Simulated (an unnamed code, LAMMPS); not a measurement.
# Amorphous trans-polyacetylene (as short chains C16H20) at 250 K (72 atoms): cheaper and dearer calculations compared, part 2 of 3

One fixed geometry of amorphous trans-polyacetylene (as short chains C16H20) at 250 K (72 atoms) is solved on a ladder of settings. A setting counts as converged where the r.m.s. difference of forces stays under 1 % of the r.m.s. force.

unnamed code; Kohn-Sham DFT, PBE+D3(BJ), PAW (set soft_2), plane waves.

The cell: 32 C and 40 H. The network of contacts between molecules at the start is that of the classical potential that made the cell. The density was typed from a rule of thumb and may lie off the real one at this temperature.

So far. Step 4 (Accuracy high): Forces differ from the reference by 0.038 meV/Å r.m.s., 0.0047 % of their size, well within a tolerance of 1 %.

### Step 5. Γ point alone

Dropping to Γ tests how far the cell itself samples the zone.

Contents of input.yaml:

```yaml
crystal:
  lattice:
    - [8.68621, 0.0, 0.0]
    - [0.0, 8.68621, 0.0]
    - [0.0, 0.0, 8.68621]
  atoms:
    [... the 72 atom lines of step 3 ...]
kpoints:
  mp_grid: { grid: [1, 1, 1] }
hamiltonian:
  xc: pbe
  dispersion: d3bj
scf:
  occupations: { method: gaussian, width: 0.05 }
output:
  forces: true
  stress: true
  populations: true
  dos:
    method: { smearing: { sigma: 0.15 } }
    de: 0.1
    projected: { site_lists: { C: [C], H: [H] } }
  eigenvalues: true
```

Command:

```sh
$ dft run input.yaml --threads 4 --pin off --max-ram 8192MiB --backend cpu --events-out ev --progress --plain --runs-dir out
```

Numbers of over 12 decimals in the logs are rounded to 6 here.

What it wrote:

```text
[...]
Crystal: 72 atoms, lattice volume = 655.377 Å³
Basis set: ecut = 420 eV, 12893 PW (Γ), exchange–correlation on 120×120×120 points (8 copies of the dense FFT grid, shifted against one another)
Bands: 156, of which v1, the nominal top of the filled ones, is band 84 counted from 1 (83 counted from 0)
Symmetry: 1 space group operations
[...]
k-points: 1
[...]
SCF iter   1: F=—  HF=-8666.970715 eV  |F-HF|=—  |Δ(HF+E_count)|=         —  Δρ=5.42e-3  dr2=1.93e-1  ethr=1.77e-3  ⟨swp⟩=5.0  Hψ=639  notcnv=0  defer=57
[...]
SCF iter   9: F=-8666.948977 eV  HF=-8666.948977 eV  |F-HF|=1.09e-8  |Δ(HF+E_count)|=   1.74e-7  Δρ=3.23e-6  dr2=9.09e-8  ethr=5.95e-11  ⟨swp⟩=16.0  Hψ=1090  notcnv=0
SCF 1 converged in 9 iterations: F = -8666.948977 eV  dr2 = 9.09e-8
[...]
SCF converged after 9 iterations
Free energy (F): -8666.948977 eV
[...]
Internal energy: -8666.948977 eV  (E = F + TS)
E sigma→0 (E₀):  -8666.948977 eV
Fermi energy:    1.971925 eV
[...]
--- Forces (eV/Å), atoms counted from 1 ---
  atom   1  C      1.43994863     0.46343684    -0.07333230
  atom   2  C      1.11274482    -0.35207072    -0.12375396
  atom   3  C     -1.39038880     0.03436666     0.21592375
  atom   4  C     -0.89923889    -0.35878490     1.03442371
  atom   5  C      0.09411576     0.91173100     0.35084367
  atom   6  C      1.51222188    -0.34863724    -1.28402523
  atom   7  C     -0.33099155    -1.26334151     0.66248202
  atom   8  C     -1.80770356     0.16710381     1.32423536
  atom   9  C     -1.56216448    -0.56363623     1.69888653
  atom  10  C      0.31398408    -0.65747730    -0.23619794
  atom  11  C      0.86200031     0.09214702    -0.15711949
  atom  12  C      0.26671128    -1.03567544    -0.81958657
  atom  13  C      0.31586391     0.45392690    -0.80609688
  atom  14  C      1.42507581     0.20332348    -0.77078726
[...]
atom  71  H      0.48554242     0.73836901    -0.55822221
  atom  72  H     -0.60840835    -1.07431354    -0.57382543
  max |Σ_I F_I| component: 9.47e-5 eV/Å
--- Stress (GPa, compression-positive) ---
        6.189486      -3.154983      -1.596878
       -3.154982       6.779334       0.770131
       -1.596879       0.770131       4.990660
  P = ⅓ Tr σ = 5.9865 GPa (59.865 kbar)
--- Band table (eV) ---
[...]
--- Löwdin populations: 72 sites ---
  site symbol       q [e]
     0      C      4.4403
     1      C      4.0905
     2      C      4.1233
[...]
71      H      0.8013
  spilling = 0.012109 (of n_electrons = 168.000000)
```

Wall time 2.9 s (4 threads of Arm Neoverse V2, shared host); peak memory 0.62 GiB; 11 s of CPU time.

Forces differ from the reference by 40 meV/Å r.m.s., 4.9 % of their size, over a tolerance of 1 %; the energy by -2.0 meV/atom, the pressure by -0.065 GPa and the gap by +0.31 eV. The setting is coarser than the default on purpose.

### Step 6. Support functions low

The cell is solved in localised support functions. The level low gives here a grid of 48×48×48 points and a radius of 3.32 Å.

This step: Kohn-Sham DFT, PBE+D3(BJ), PAW (set soft_2), localised support functions (low) (unnamed code).

input.yaml, the sections that differ from step 5:

```yaml
kpoints:
  mp_grid: { grid: [2, 2, 2] }
scf:
  occupations: { method: gaussian, width: 0.05 }
  eigensolver: { kind: { support_functions: { accuracy: low } } }
  max_iter: 150
output:
  forces: true
  stress: true
  eigenvalues: true
# crystal, hamiltonian: as in step 5
```

What it wrote:

```text
Warning: scf.eigensolver.kind.support_functions: disabling space-group detection — the functions' gradient is summed over unrotated k-points, so no spatial operation reduces the k-mesh or symmetrises the density; time reversal is kept, so that k and −k are solved as one point where they differ and the mesh holds both, and exact exchange and, on two spinor components, a DFT+U term hold to it where the run has them: [...]
settings of this run that can trade accuracy for cost: scf.eigensolver.kind.support_functions; scf.eigensolver.kind.support_functions.accuracy: low [...]
[...]
Crystal: 72 atoms, lattice volume = 655.377 Å³
Basis set: ecut = 420 eV, 12893 PW (Γ), exchange–correlation on 128×128×128 points (8 copies of the dense FFT grid, shifted against one another)
Bands: 101, of which v1, the nominal top of the filled ones, is band 84 counted from 1 (83 counted from 0)
Symmetry: 1 space group operations
k-points: 8
[...]
Eigensolver: Support functions (low, 48×48×48 points, laid for a spacing of at most 0.228497 Å, radius 3.323948 Å, 3 sites without an atom, 2 species' potentials softened for the grid, 2 wholly corrected for its errors in the mean over positions, 2 with the egg-box correction, energy correction by stochastic trace)
[...]
SCF iter   1: F=—  HF=-8688.219655 eV  |F-HF|=—  |Δ(HF+E_count)|=         —  Δρ=1.26e-1  dr2=1.23e2  ethr=1.00e-1
[...]
SCF iter   9: F=—  HF=-8667.047806 eV  |F-HF|=—  |Δ(HF+E_count)|=   1.20e-3  Δρ=6.05e-5  dr2=5.49e-5  ethr=1.95e-7  κ⁻¹=6.7e-6(r=7)
SCF iter  10: F=-8667.048445 eV  HF=-8667.048433 eV  |F-HF|=1.15e-5  |Δ(HF+E_count)|=   6.27e-4  Δρ=2.93e-5  dr2=9.07e-6  ethr=3.27e-8
SCF 1 converged in 10 iterations: F = -8667.052910 eV  dr2 = 9.07e-6
[...]
SCF converged after 10 iterations
Stability not checked: this state was not tested for a lower state beside it, because the mixer in use, unlike msr1, does not test its closes by its own steps (another_mixer; see scf.mixing.algorithm and scf.lower_state_search)
Free energy (F): -8667.052910 eV
[...]
Internal energy: -8667.052910 eV  (E = F + TS)
E sigma→0 (E₀):  -8667.052910 eV
Fermi energy:    2.030942 eV
[...]
Σ components = -8667.052910   (vs F -8667.052910, Δ=0.00e0)
--- Forces (eV/Å), atoms counted from 1 ---
  atom   1  C      1.52753048     0.44342349    -0.07266618
  atom   2  C      1.01033661    -0.32711820    -0.14564258
  atom   3  C     -1.28070939    -0.00595770     0.09949840
  atom   4  C     -0.92418189    -0.31213006     1.08469280
[...]
atom  72  H     -0.60274598    -1.06621772    -0.56112402
  max |Σ_I F_I| component: 2.55e-3 eV/Å
--- Stress (GPa, compression-positive) ---
        6.075853      -3.256131      -1.520818
       -3.256132       7.048646       0.783119
       -1.520818       0.783113       4.926280
  P = ⅓ Tr σ = 6.0169 GPa (60.169 kbar)
--- Band table (eV; the first three rows and the last of 8) ---
[...]
```

The job ended after 60 s (4 threads; peak memory 1.2 GiB).

The program notes that the band table was not solved further than the SCF left it and it switched symmetry off.

Keys that differ from the reference: support_functions.accuracy = "low" and scf.max_iter = 150.

Forces differ from the reference by 5.3 meV/Å r.m.s., 0.66 % of their size, within a tolerance of 1 %; the energy by -3.4 meV/atom and the pressure by -0.035 GPa.

### Step 7. K-mesh 3×3×3

Large cells are often run on few k-points; this run checks whether the reference had enough.

This step: Kohn-Sham DFT, PBE+D3(BJ), PAW (set soft_2), plane waves (unnamed code).

input.yaml, the sections that differ from step 6:

```yaml
kpoints:
  mp_grid: { grid: [3, 3, 3] }
scf:
  occupations: { method: gaussian, width: 0.05 }
output:
  forces: true
  stress: true
  populations: intrinsic
  dos:
    method: { smearing: { sigma: 0.15 } }
    de: 0.1
    projected: { site_lists: { C: [C], H: [H] } }
  eigenvalues: true
# crystal, hamiltonian: as in step 6
```

What it wrote:

```text
[...]
Crystal: 72 atoms, lattice volume = 655.377 Å³
Basis set: ecut = 420 eV, 12893 PW (Γ), exchange–correlation on 120×120×120 points (8 copies of the dense FFT grid, shifted against one another)
Bands: 156, of which v1, the nominal top of the filled ones, is band 84 counted from 1 (83 counted from 0)
Symmetry: 1 space group operations
[...]
k-points: 14 of 27 (time reversal used)
[...]
SCF iter   1: F=—  HF=-8666.838088 eV  |F-HF|=—  |Δ(HF+E_count)|=         —  Δρ=5.46e-3  dr2=2.10e-1  ethr=1.77e-3  ⟨swp⟩=5.6  Hψ=9641  notcnv=0  defer=540
[...]
SCF iter   8: F=—  HF=-8666.810192 eV  |F-HF|=—  |Δ(HF+E_count)|=   1.91e-6  Δρ=7.35e-6  dr2=4.07e-7  ethr=2.18e-9  ⟨swp⟩=2.1  Hψ=2188  notcnv=0  defer=952
SCF iter   9: F=-8666.810192 eV  HF=-8666.810192 eV  |F-HF|=1.85e-9  |Δ(HF+E_count)|=   2.27e-7  Δρ=3.33e-6  dr2=8.83e-8  ethr=5.95e-11  ⟨swp⟩=16.1  Hψ=14779  notcnv=0
SCF 1 converged in 9 iterations: F = -8666.810192 eV  dr2 = 8.83e-8
[...]
SCF converged after 9 iterations
Free energy (F): -8666.810192 eV
[...]
Internal energy: -8666.810192 eV  (E = F + TS)
E sigma→0 (E₀):  -8666.810192 eV
Fermi energy:    2.019107 eV
[...]
Σ components = -8666.810192   (vs F -8666.810192, Δ=0.00e0)
--- Forces (eV/Å), atoms counted from 1 ---
  atom   1  C      1.52057197     0.45015290    -0.07021410
  atom   2  C      1.01209114    -0.33676988    -0.14394962
  atom   3  C     -1.28215758     0.00178195     0.09878409
  atom   4  C     -0.92445728    -0.31962893     1.08678682
[...]
atom  72  H     -0.61057171    -1.07417096    -0.56609574
  max |Σ_I F_I| component: 7.10e-5 eV/Å
--- Stress (GPa, compression-positive) ---
        6.102548      -3.250208      -1.538674
       -3.250207       7.087747       0.778370
       -1.538674       0.778370       4.962547
  P = ⅓ Tr σ = 6.0509 GPa (60.509 kbar)
--- Band table (eV; the first three rows and the last of 14) ---
[...]
--- intrinsic populations: 72 sites ---
  site symbol       q [e]
     0      C      4.4990
     1      C      4.1481
     2      C      4.1736
[...]
71      H      0.8129
  spilling = 0.000000 (of n_electrons = 168.000000)
```

It took 62 s on 4 threads; peak memory 2.7 GiB; 4 min of CPU time.

Forces differ from the reference by 1.1 meV/Å r.m.s., 0.14 % of their size, well within a tolerance of 1 %; the energy by -0.076 meV/atom and the gap by +0.066 eV.

### Step 8. Cutoff 300 eV

The basis is cut, and this run measures the price in accuracy. It goes from 420 to 300 eV.

input.yaml, the sections that differ from step 7:

```yaml
kpoints:
  mp_grid: { grid: [2, 2, 2] }
output:
  forces: true
  stress: true
  populations: true
  dos:
    method: { smearing: { sigma: 0.1 } }
    de: 0.1
    projected: { site_lists: { C: [C], H: [H] } }
  eigenvalues: true
basis:
  ecutwfc: "300 eV"
# crystal, hamiltonian, scf: as in step 7
```

What it wrote:

```text
Warning: basis.ecutwfc = 300 eV is below the records' recommended 420 eV, and the density's cutoff is lower with it unless basis.ecutrho_ratio is high enough to keep the records' density cutoff: compare with a run at a higher cutoff
[...]
Crystal: 72 atoms, lattice volume = 655.377 Å³
Basis set: ecut = 300 eV, 7809 PW (Γ), exchange–correlation on 100×100×100 points (8 copies of the dense FFT grid, shifted against one another)
Bands: 156, of which v1, the nominal top of the filled ones, is band 84 counted from 1 (83 counted from 0)
Symmetry: 1 space group operations
[...]
k-points: 8
[...]
SCF iter   1: F=—  HF=-8661.100066 eV  |F-HF|=—  |Δ(HF+E_count)|=         —  Δρ=8.98e-3  dr2=2.51e-1  ethr=1.77e-3  ⟨swp⟩=5.4  Hψ=5337  notcnv=0  defer=385
[...]
SCF iter   9: F=-8661.152636 eV  HF=-8661.152636 eV  |F-HF|=2.51e-8  |Δ(HF+E_count)|=   8.21e-8  Δρ=2.54e-6  dr2=4.72e-8  ethr=5.95e-11  ⟨swp⟩=15.1  Hψ=8974  notcnv=0
SCF 1 converged in 9 iterations: F = -8661.152636 eV  dr2 = 4.72e-8
[...]
SCF converged after 9 iterations
Free energy (F): -8661.152636 eV
[...]
Internal energy: -8661.152636 eV  (E = F + TS)
E sigma→0 (E₀):  -8661.152636 eV
Fermi energy:    2.047201 eV
[...]
--- Forces (eV/Å), atoms counted from 1 ---
  atom   1  C      1.51519186     0.39199031    -0.09058164
  atom   2  C      1.06688327    -0.29301770    -0.25324752
  atom   3  C     -1.33229868    -0.07931894     0.19082498
  atom   4  C     -0.88230627    -0.21895597     1.02456786
  atom   5  C      0.07862302     0.78846368     0.41161879
  atom   6  C      1.59170741    -0.21331210    -1.28422381
  atom   7  C     -0.31148918    -1.40635551     0.61235203
  atom   8  C     -1.93504684     0.11904761     1.43322760
  atom   9  C     -1.54607411    -0.46338660     1.57558239
  atom  10  C      0.26077970    -0.76034533    -0.17319781
  atom  11  C      0.91811407     0.18381799    -0.23501206
  atom  12  C      0.26294936    -1.10379735    -0.68266245
  atom  13  C      0.32591408     0.56669119    -0.87332915
  atom  14  C      1.37216204     0.29219482    -0.81297986
[...]
atom  71  H      0.55164062     0.77320098    -0.61602685
  atom  72  H     -0.67048660    -1.12799571    -0.60638890
  max |Σ_I F_I| component: 7.71e-5 eV/Å
--- Stress (GPa, compression-positive) ---
        7.029490      -3.482938      -1.833986
       -3.482937       8.202434       0.697153
       -1.833987       0.697153       6.005674
  P = ⅓ Tr σ = 7.0792 GPa (70.792 kbar)
--- Band table (eV; the first three rows and the last of 8) ---
[...]
--- Löwdin populations: 72 sites ---
  site symbol       q [e]
     0      C      4.4416
     1      C      4.1011
     2      C      4.1259
[...]
71      H      0.8010
  spilling = 0.012142 (of n_electrons = 168.000000)
```

Elapsed: 15 s, on 4 threads; peak memory 1.6 GiB; 54 s of CPU time.

The program notes that the cutoff lies under the one recommended for these potentials.

Forces differ from the reference by 68 meV/Å r.m.s., 8.4 % of their size, far over a tolerance of 1 %; the energy by +79 meV/atom and the pressure by +1.0 GPa. The setting is coarser than the default on purpose.

### Step 9. Support functions medium

The level medium is asked for. Here it resolves to the same grid and radius as in the run with support functions low, so the basis is not new.

This step: Kohn-Sham DFT, PBE+D3(BJ), PAW (set soft_2), localised support functions (medium) (unnamed code).

input.yaml, the sections that differ from step 8:

```yaml
scf:
  occupations: { method: gaussian, width: 0.05 }
  eigensolver: { kind: { support_functions: { accuracy: medium } } }
  max_iter: 150
output:
  forces: true
  stress: true
  eigenvalues: true
# crystal, kpoints, hamiltonian: as in step 8
# basis: removed
```

What it wrote:

```text
[...]
Crystal: 72 atoms, lattice volume = 655.377 Å³
Basis set: ecut = 420 eV, 12893 PW (Γ), exchange–correlation on 128×128×128 points (8 copies of the dense FFT grid, shifted against one another)
Bands: 101, of which v1, the nominal top of the filled ones, is band 84 counted from 1 (83 counted from 0)
Symmetry: 1 space group operations
k-points: 8
[...]
Eigensolver: Support functions (medium, 48×48×48 points, laid for a spacing of at most 0.228497 Å, radius 3.323948 Å, 3 sites without an atom, 2 species' potentials softened for the grid, 2 wholly corrected for its errors in the mean over positions, 2 with the egg-box correction, energy correction by stochastic trace)
[...]
SCF iter   1: F=—  HF=-8688.215481 eV  |F-HF|=—  |Δ(HF+E_count)|=         —  Δρ=1.26e-1  dr2=1.23e2  ethr=1.00e-1
[...]
SCF iter  11: F=—  HF=-8667.048932 eV  |F-HF|=—  |Δ(HF+E_count)|=   4.39e-4  Δρ=1.24e-5  dr2=1.82e-6  ethr=5.39e-9  κ⁻¹=9.6e-6(r=7)
SCF iter  12: F=-8667.049261 eV  HF=-8667.049260 eV  |F-HF|=4.24e-7  |Δ(HF+E_count)|=   3.29e-4  Δρ=5.75e-6  dr2=3.72e-7  ethr=1.08e-9
SCF 1 converged in 12 iterations: F = -8667.052907 eV  dr2 = 3.72e-7
[...]
SCF converged after 12 iterations
[...]
Free energy (F): -8667.052907 eV
[...]
Internal energy: -8667.052907 eV  (E = F + TS)
E sigma→0 (E₀):  -8667.052907 eV
Fermi energy:    2.030602 eV
[...]
Σ components = -8667.052907   (vs F -8667.052907, Δ=0.00e0)
--- Forces (eV/Å), atoms counted from 1 ---
  atom   1  C      1.52728378     0.44343351    -0.07258770
  atom   2  C      1.01034267    -0.32729882    -0.14526529
  atom   3  C     -1.28074238    -0.00575283     0.09944801
  atom   4  C     -0.92413361    -0.31239149     1.08505844
[...]
atom  72  H     -0.60258735    -1.06617156    -0.56094961
  max |Σ_I F_I| component: 1.46e-3 eV/Å
--- Stress (GPa, compression-positive) ---
        6.074844      -3.255657      -1.520595
       -3.255658       7.047729       0.783058
       -1.520594       0.783051       4.925028
  P = ⅓ Tr σ = 6.0159 GPa (60.159 kbar)
--- Band table (eV; the first three rows and the last of 8) ---
[...]
```

It took 68 s on 4 threads; peak memory 1.2 GiB.

Keys that differ from the reference: support_functions.accuracy = "medium" and scf.max_iter = 150.

Forces differ from the reference by 5.4 meV/Å r.m.s., 0.67 % of their size, within a tolerance of 1 %; the energy by -3.4 meV/atom and the pressure by -0.036 GPa.

### Step 10. Other settings

Changed here: scf.occupations.method = "tetrahedron", scf.occupations.width removed and total_charge = -1.

This step: Kohn-Sham DFT, PBE+D3(BJ), PAW (set soft_2), plane waves (unnamed code).

input.yaml, the sections that differ from step 9:

```yaml
scf:
  occupations: { method: tetrahedron }
output:
  forces: true
  stress: true
  populations: intrinsic
  dos:
    method: { smearing: { sigma: 0.08 } }
    de: 0.1
    projected: { site_lists: { C: [C], H: [H] } }
  eigenvalues: true
total_charge: -1
# crystal, kpoints, hamiltonian: as in step 9
```

What it wrote:

```text
Warning: output.forces, output.stress, relax.cell or npt_langevin: where a Kohn–Sham band that disperses or a degenerate level is filled in part under the method tetrahedron, the forces or the stress that this run publishes need not agree with its energy (scf.occupations.method in the input reference, under Limitations); prefer a smearing scheme for the forces or the stress
[...]
Crystal: 72 atoms, lattice volume = 655.377 Å³
Basis set: ecut = 420 eV, 12893 PW (Γ), exchange–correlation on 120×120×120 points (8 copies of the dense FFT grid, shifted against one another)
Bands: 157, of which v1, the nominal top of the filled ones, is band 85 counted from 1 (84 counted from 0)
Symmetry: 1 space group operations
[...]
k-points: 8
[...]
SCF iter   1: F=—  HF=-8664.033964 eV  |F-HF|=—  |Δ(HF+E_count)|=         —  Δρ=6.70e-3  dr2=3.13e-1  ethr=1.77e-3  ⟨swp⟩=6.0  Hψ=5796  notcnv=0  defer=227
[...]
SCF iter  13: F=—  HF=-8663.975853 eV  |F-HF|=—  |Δ(HF+E_count)|=   2.16e-6  Δρ=3.71e-6  dr2=2.69e-7  ethr=2.23e-10  ⟨swp⟩=3.0  Hψ=1446  notcnv=0  defer=532
SCF iter  14: F=-8663.975854 eV  HF=-8663.975854 eV  |F-HF|=6.52e-9  |Δ(HF+E_count)|=   1.46e-6  Δρ=1.30e-6  dr2=3.60e-8  ethr=5.92e-11  ⟨swp⟩=9.4  Hψ=6789  notcnv=0
SCF 1 converged in 14 iterations: F = -8663.975854 eV  dr2 = 3.60e-8
[...]
SCF converged after 14 iterations
[...]
Free energy (F): -8663.975854 eV
[...]
Internal energy: -8663.975985 eV  (E = F + TS)
E sigma→0 (E₀):  -8663.975854 eV
Entropy (-TS):   0.000130 eV (0.002 meV/atom)
Fermi energy:    2.930289 eV
[...]
Σ components = -8663.975854   (vs F -8663.975854, Δ=0.00e0)
--- Forces (eV/Å), atoms counted from 1 ---
  atom   1  C      1.57904044     0.49720766    -0.02879912
  atom   2  C      0.97527404    -0.34529498    -0.31142358
  atom   3  C     -1.24183443     0.09281142     0.17465444
  atom   4  C     -0.77969096    -0.42371428     1.04330125
[...]
atom  72  H     -0.60633327    -1.06736631    -0.57986137
  max |Σ_I F_I| component: 3.31e-5 eV/Å
--- Stress (GPa, compression-positive) ---
        5.709561      -3.133636      -1.685796
       -3.133636       6.598880       0.888790
       -1.685796       0.888790       5.070868
  P = ⅓ Tr σ = 5.7931 GPa (57.931 kbar)
--- Band table (eV; the first three rows and the last of 8) ---
[...]
--- intrinsic populations: 72 sites ---
  site symbol       q [e]
     0      C      4.5035
     1      C      4.1821
     2      C      4.1818
[...]
71      H      0.8137
  spilling = 0.000000 (of n_electrons = 169.000000)
```

Run time: 20 s. Hardware: 4 threads; peak memory 2.5 GiB.

Notices of the run: product built on unsolved table; tetrahedron derivatives may miss energy slope.

Forces differ from the reference by 168 meV/Å r.m.s., 21 % of their size.

(Part 2 of 3 ends here.)

[Logs are printed without paths, hosts, clocks, repeated set-up lines and the standing remarks that a program may print on its own settings, such as how far it seeks lower states.]

[Hosts, paths, dates, database ids (printed as entryN), source tags and the programs' standing remarks are cut or masked in the printed files.]
